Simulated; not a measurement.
# AlGaAs2: gaps of superlattices, part 4 of 4

Wanted: a short ladder of methods on each member of a series (AlGaAs2; superlattices).

PBEsol, HSE06 and G0W0, plane waves, PAW. Known limits of the many-body steps: not at the basis limit; no spin-orbit coupling; coarse k mesh.

So far. Step 17 (AlGaAs2, (GaAs)4(AlAs)4 along [001]: PBEsol+SOC): The gap stands −0.10 eV against PBEsol. Step 18 (AlGaAs2, (GaAs)6(AlAs)6 along [001]: PBEsol): The gap is direct, at Γ.

The structure was built from a prototype and need not be the compound's stable phase.

### Step 19. AlGaAs2, (GaAs)6(AlAs)6 along [001]: G0W0

This step: G0W0 on PBEsol, plane waves, PAW.

Contents of input.yaml:

```yaml
crystal:
  lattice:
    - [4.0116911607, 0.0, 0.0]
    - [0.0, 4.0117021963, 0.0]
    - [0.0, 0.0, 33.9276930296]
  atoms:
    - { symbol: Ga, position: [0.0, 0.0, 0.0211515738] }
    - { symbol: As, position: [0.5, 0.0, 0.0626994558] }
    - { symbol: Ga, position: [0.5, 0.5, 0.1042317832] }
    - { symbol: As, position: [0.0, 0.5, 0.1457776209] }
    - { symbol: Ga, position: [0.0, 0.0, 0.1873287642] }
    - { symbol: As, position: [0.5, 0.0, 0.2288787693] }
    - { symbol: Ga, position: [0.5, 0.5, 0.2704285989] }
    - { symbol: As, position: [0.0, 0.5, 0.3119798488] }
    - { symbol: Ga, position: [0.0, 0.0, 0.3535255829] }
    - { symbol: As, position: [0.5, 0.0, 0.3950582825] }
    - { symbol: Ga, position: [0.5, 0.5, 0.4366063146] }
    - { symbol: As, position: [0.0, 0.5, 0.4783031048] }
    - { symbol: Al, position: [0.0, 0.0, 0.5199538592] }
    - { symbol: As, position: [0.5, 0.0, 0.561730503] }
    - { symbol: Al, position: [0.5, 0.5, 0.603517882] }
    - { symbol: As, position: [0.0, 0.5, 0.6453092282] }
    - { symbol: Al, position: [0.0, 0.0, 0.6870934764] }
    - { symbol: As, position: [0.5, 0.0, 0.7288794005] }
    - { symbol: Al, position: [0.5, 0.5, 0.7706651838] }
    - { symbol: As, position: [0.0, 0.5, 0.812449601] }
    - { symbol: Al, position: [0.0, 0.0, 0.8542407918] }
    - { symbol: As, position: [0.5, 0.0, 0.8960282068] }
    - { symbol: Al, position: [0.5, 0.5, 0.937804448] }
    - { symbol: As, position: [0.0, 0.5, 0.9794550753] }
kpoints:
  mp_grid: { grid: [4, 4, 1] }
hamiltonian:
  xc: pbesol
  pseudopotentials: { kind: paw, paw: { folder: "./paw" } }
scf:
  occupations: { method: fixed }
gw:
  n_empty_bands: 1629
  ecut_chi: 120.0
  qp_bands: [v4, c4]
  qp_kpoints: band_edges
  screening: { model: contour_deformation }
```

Started as:

```bash
$ dft run input.yaml --threads 3 --pin off --max-ram 92160MiB --backend cuda --events-out ev --progress --plain --runs-dir out --devices 1 --max-vram 13GiB
```

Numbers of over 12 decimals in the logs are rounded to 6 here.

Log:

```text
[...]
GPUs: using 1 of 1 available (devices: 1).
[...]
GPU FFT provider: cuFFT
GPU libraries: cuBLAS 13.8.2, cuFFT 12.4.0, cuSOLVER 12.3.4
Crystal: 24 atoms, lattice volume = 546.022 Å³
Basis set: ecut = 420 eV, 10617 PW (Γ)
Bands: 166, of which v1, the nominal top of the filled ones, is band 138 counted from 1 (137 counted from 0)
Symmetry: 8 space group operations
[...]
k-points: 6 of 16
[...]
0   142      8.4251    -6.8616    -3.7991   -10.7410  0.7810     8.5055     8.5053  root
[...]
5   139      8.0924    -5.8364    -3.6450    -9.5686  0.7821     8.1798     8.1796  root
     5   140      8.1162    -5.8672    -3.6472    -9.6005  0.7822     8.2025     8.2023  root
     5   141      8.6592    -6.2564    -3.7633   -10.1048  0.7764     8.7445     8.7443  root
     5   142      8.6981    -6.3277    -3.7686   -10.1799  0.7768     8.7819     8.7817  root
[key lines of the parts left out:]
SCF converged after 10 iterations
Free energy (F): -83371.331070 eV
Fermi energy:    6.958656 eV
```

Run time: 2.7 min. Hardware: 1 × NVIDIA H100 80GB HBM3 (shared by 6 runs) with 3 threads of AMD EPYC 7R13 (Zen 3), shared host; peak memory 6.4 GiB.

This step gave:

- bands summed: 1767
- RPA ε∞ on this mesh (eigenvalues): 13.71, 18.87, 18.87
- plane waves in the screening matrix: 1609
- G0W0 gap on the mesh: 1.663 eV
- k of the valence top: 0, 0, 0
- k of the conduction bottom: 0, 0, 0
- starting gap on the mesh: 0.9300 eV
- least direct G0W0 gap on the computed points: 1.663 eV

The gap on the mesh goes from 0.93 eV to 1.66 eV, a correction of +0.73 eV, though a band edge has moved to another state.

### Step 20. AlGaAs2, (GaAs)6(AlAs)6 along [001]: HSE06

This step: DFT, HSE06, plane waves, PAW.

Changes to input.yaml since step 19:

```diff
@@ -32,4 +32,15 @@
   mp_grid: { grid: [4, 4, 1] }
+  band_path:
+    path:
+      - [0.0, 0.0, 0.0]
+      - [0.5, 0.0, 0.0]
+      - [0.5, 0.5, 0.0]
+      - [0.0, 0.5, 0.0]
+      - [0.0, 0.0, 0.5]
+      - [0.5, 0.0, 0.5]
+      - [0.5, 0.5, 0.5]
+      - [0.0, 0.5, 0.5]
+    npoints: 1
 hamiltonian:
-  xc: pbesol
+  xc: hse06
   pseudopotentials: { kind: paw, paw: { folder: "./paw" } }
@@ -37,7 +48,8 @@
   occupations: { method: fixed }
-gw:
-  n_empty_bands: 1629
-  ecut_chi: 120.0
-  qp_bands: [v4, c4]
-  qp_kpoints: band_edges
-  screening: { model: contour_deformation }
+  n_extra_bands: 12
+output:
+  eigenvalues: true
+  write_density: true
+  write_potential: true
+  elf: true
+  volumetric_format: npy
```

Log:

```text
[...]
GPUs: using 1 of 1 available (devices: 1).
[...]
GPU FFT provider: cuFFT
GPU libraries: cuBLAS 13.8.2, cuFFT 12.4.0, cuSOLVER 12.3.4
Crystal: 24 atoms, lattice volume = 546.022 Å³
Basis set: ecut = 420 eV, 10617 PW (Γ)
Bands: 150, of which v1, the nominal top of the filled ones, is band 138 counted from 1 (137 counted from 0)
Symmetry: 8 space group operations
[...]
k-points: 6 of 16
[...]
E sigma→0 (E₀):  -84227.257283 eV
Fermi energy:    6.634345 eV
[...]
--- Band table (eV; the first three rows and the last of 6) ---
  k-point 0: bands = [... 134 lower, 6.2532, 6.6037, 6.6343, 6.6343, 8.4294, 8.5472, 8.6475, 8.8450, ... 8 higher]
  k-point 1: bands = [... 134 lower, 5.9246, 6.0057, 6.1343, 6.3797, 9.1796, 9.2607, 9.2958, 9.4468, ... 8 higher]
  k-point 2: bands = [... 134 lower, 5.5098, 5.5153, 5.5200, 5.5211, 8.7336, 8.7554, 9.3549, 9.3715, ... 8 higher]
  k-point 5: bands = [... 134 lower, 3.9170, 3.9196, 3.9239, 3.9239, 8.5143, 8.5374, 9.0928, 9.1308, ... 8 higher]
[key lines of the parts left out:]
Free energy (F): -84227.257283 eV
```

It took 3.2 min on 1 × NVIDIA H100 80GB HBM3 (shared by 6 runs) with 3 threads; peak memory 2.7 GiB.

This step gave:

| Quantity | Value |
| --- | --- |
| gap | 1.795 eV |
| valence top at | Γ |
| conduction bottom at | Γ |
| least direct gap | 1.795 eV |

The gap stands +0.85 eV against PBEsol.

### Step 21. AlGaAs2, (GaAs)6(AlAs)6 along [001]: PBEsol+SOC

This step: DFT, PBEsol with spin-orbit coupling, plane waves, PAW.

Changes to input.yaml since step 20:

```diff
@@ -31,3 +31,3 @@
 kpoints:
-  mp_grid: { grid: [4, 4, 1] }
+  mp_grid: { grid: [6, 6, 2] }
   band_path:
@@ -44,12 +44,13 @@
 hamiltonian:
-  xc: hse06
-  pseudopotentials: { kind: paw, paw: { folder: "./paw" } }
+  xc: pbesol
+  pseudopotentials: { kind: paw_fr, paw: { folder: "./paw" } }
 scf:
-  occupations: { method: fixed }
-  n_extra_bands: 12
+  occupations: { method: fermi_dirac, width: 0.02 }
+  n_extra_bands: 24
+magnetization:
+  noncollinear: true
+  spin_orbit: true
 output:
   eigenvalues: true
-  write_density: true
-  write_potential: true
-  elf: true
-  volumetric_format: npy
+  forces: true
+  stress: true
```

Log:

```text
[...]
GPUs: using 1 of 1 available (devices: 1).
[...]
GPU FFT provider: cuFFT
GPU libraries: cuBLAS 13.8.2, cuFFT 12.4.0, cuSOLVER 12.3.4
Crystal: 24 atoms, lattice volume = 546.022 Å³
Basis set: ecut = 420 eV, 10617 PW (Γ), exchange–correlation on 54×54×480 points (8 copies of the dense FFT grid, shifted against one another)
[...]
k-point 0: bands = [... 272 lower, 6.9967, 6.9967, 7.0417, 7.0417, 7.8807, 7.8807, 8.0270, 8.0270, ... 20 higher]
  k-point 1: bands = [... 272 lower, 6.8941, 6.8941, 7.0286, 7.0286, 8.0134, 8.0134, 8.0461, 8.0461, ... 20 higher]
  k-point 2: bands = [... 272 lower, 6.6519, 6.6640, 6.8660, 6.8702, 8.4997, 8.5090, 8.6741, 8.6816, ... 20 higher]
  k-point 19: bands = [... 272 lower, 4.4264, 4.4264, 4.4284, 4.4284, 8.1328, 8.1328, 8.1613, 8.1613, ... 20 higher]
[key lines of the parts left out:]
SCF converged after 11 iterations
Magnetization: |M| = 0.0000 μB,  M = (+0.0000, +0.0000, +0.0000) μB
Free energy (F): -83373.750835 eV
Fermi energy:    7.466064 eV
P = ⅓ Tr σ = 0.0033 GPa (0.033 kbar)
```

Wall time 24 s (1 × NVIDIA H100 80GB HBM3 (shared by 6 runs) with 3 threads); peak memory 2 GiB; 37 s of CPU time.

Numbers from this step:

| Item | Value |
| --- | --- |
| pressure | 0.003331 GPa |
| gap | 0.8390 eV |
| valence top at | Γ |
| conduction bottom at | Γ |
| least direct gap | 0.8390 eV |

The gap stands −0.10 eV against PBEsol.

### Step 22. The series together

Gaps in eV; G0W0 is the gap on the mesh, lowered by the amount that the mesh misses the start's edges, a rough step that assumes the same correction there; * marks bindings not settled in the k mesh.

```csv
member,atoms,space group,PBEsol,HSE06,spin-orbit change,G0W0,exciton binding,GW time
"AlGaAs2, (GaAs)1(AlAs)1 along [001]",4,P-4m2,1.01,1.88,−0.10,1.78,-,30 s
"AlGaAs2, (GaAs)2(AlAs)2 along [001]",8,P-4m2,1.07,1.98,−0.10,1.86,-,43 s
"AlGaAs2, (GaAs)3(AlAs)3 along [001]",12,P-4m2,1.07,1.96,−0.10,1.80,-,2.6 min
"AlGaAs2, (GaAs)4(AlAs)4 along [001]",16,P-4m2,1.02,1.89,−0.10,1.75,-,3.3 min
"AlGaAs2, (GaAs)6(AlAs)6 along [001]",24,P-4m2,0.94,1.80,−0.10,1.66,-,2.7 min
```

Where the band-edge states of (GaAs)1(AlAs)1 along [001] lie (the cut between layers is rough, so equal layers can differ by a few per cent):

Share of the window's density in each layer, cut midway between layers. Edge layer shares, by row:

```csv
states,window from the valence top (eV),GaAs,AlAs
valence edge,-0.08 to 0,0.478,0.522
conduction edge,0.96 to 1.09,0.546,0.454
```

Where the band-edge states of (GaAs)2(AlAs)2 along [001] lie (the cut between layers is rough, so equal layers can differ by a few per cent):

Share of the window's density in each layer, cut midway between layers. Edge layer shares, by row:

```csv
states,window from the valence top (eV),GaAs,AlAs
valence edge,-0.08 to 0,0.531,0.469
conduction edge,1.02 to 1.15,0.512,0.488
```

Where the band-edge states of (GaAs)3(AlAs)3 along [001] lie (the cut between layers is rough, so equal layers can differ by a few per cent):

Share of the window's density in each layer, cut midway between layers. Edge layer shares, by row:

```csv
states,window from the valence top (eV),GaAs,AlAs
valence edge,-0.08 to 0,0.587,0.413
conduction edge,1.02 to 1.15,0.567,0.433
```

Where the band-edge states of (GaAs)4(AlAs)4 along [001] lie (the cut between layers is rough, so equal layers can differ by a few per cent):

Share of the window's density in each layer, cut midway between layers. Edge layer shares, by row:

```csv
states,window from the valence top (eV),GaAs,AlAs
valence edge,-0.08 to 0,0.719,0.281
conduction edge,0.97 to 1.1,0.543,0.457
```

Where the band-edge states of (GaAs)6(AlAs)6 along [001] lie (the cut between layers is rough, so equal layers can differ by a few per cent):

Share of the window's density in each layer, cut midway between layers. Edge layer shares, by row:

```csv
states,window from the valence top (eV),GaAs,AlAs
valence edge,-0.08 to 0,0.813,0.187
conduction edge,0.89 to 1.02,0.625,0.375
```

### Step 23. Outcome

```
AlGaAs2, (GaAs)1(AlAs)1 along [001] : PBEsol 1.01, HSE06 1.88, G0W0 1.78 eV
AlGaAs2, (GaAs)2(AlAs)2 along [001] : PBEsol 1.07, HSE06 1.98, G0W0 1.86 eV
AlGaAs2, (GaAs)3(AlAs)3 along [001] : PBEsol 1.07, HSE06 1.96, G0W0 1.80 eV
AlGaAs2, (GaAs)4(AlAs)4 along [001] : PBEsol 1.02, HSE06 1.89, G0W0 1.75 eV
AlGaAs2, (GaAs)6(AlAs)6 along [001] : PBEsol 0.94, HSE06 1.80, G0W0 1.66 eV
```

G0W0 lies −0.16 to −0.10 eV from HSE06 over the members, a nearly fixed distance. The G0W0 correction on the mesh lies between +0.73 and +0.79 eV for the least gap; direct gaps can shift otherwise. The structures are generated and relaxed with symmetry kept; the mixed members are model cells. Bands and cutoff are finite, so the gap is not at the basis limit. The miss can reach some tenths of an eV and take either sign; the mesh is an error of its own. For (GaAs)1(AlAs)1 along [001]: the 4×4×4 mesh is coarse for this cell (its supercell is 16 Å along the shortest edge). The RPA ε∞ on it, from the PBEsol start, is 17.15 and 20.54; such meshes misread the long-range screening, most where the gap is narrow. The many-body steps are scalar-relativistic: spin-orbit coupling is not in them. For (GaAs)2(AlAs)2 along [001]: the 4×4×2 mesh is coarse for this cell (its supercell is 16 Å along the shortest edge). The RPA ε∞ on it, from the PBEsol start, is 17.17 and 19.80; such meshes misread the long-range screening, most where the gap is narrow. For (GaAs)3(AlAs)3 along [001]: the 4×4×2 mesh is coarse for this cell (its supercell is 16 Å along the shortest edge). The RPA ε∞ on it, from the PBEsol start, is 13.67 and 17.67; such meshes misread the long-range screening, most where the gap is narrow. For (GaAs)4(AlAs)4 along [001]: the 4×4×2 mesh is coarse for this cell (its supercell is 16 Å along the shortest edge). The RPA ε∞ on it, from the PBEsol start, is 12.91 and 17.34; such meshes misread the long-range screening, most where the gap is narrow. For (GaAs)6(AlAs)6 along [001]: the 4×4×1 mesh is coarse for this cell (its supercell is 16 Å along the shortest edge). The RPA ε∞ on it, from the PBEsol start, is 13.71 and 18.87; such meshes misread the long-range screening, most where the gap is narrow.

[Paths, hosts, dates, memory and timing lines, banners, echoed tables and standing remarks are left out of the program output.]

[Logs are printed without paths, hosts, clocks, repeated set-up lines and the standing remarks that a program may print on its own settings, such as how far it seeks lower states.]

[Runs of the session that timed out or met a known fault of the program may be left out.]

[Cells called generated may have been cut or substituted from an entry of the Crystallography Open Database or the Materials Project.]

[Hosts, paths, dates, database ids (printed as entryN), source tags and the programs' standing remarks are cut or masked in the printed files.]
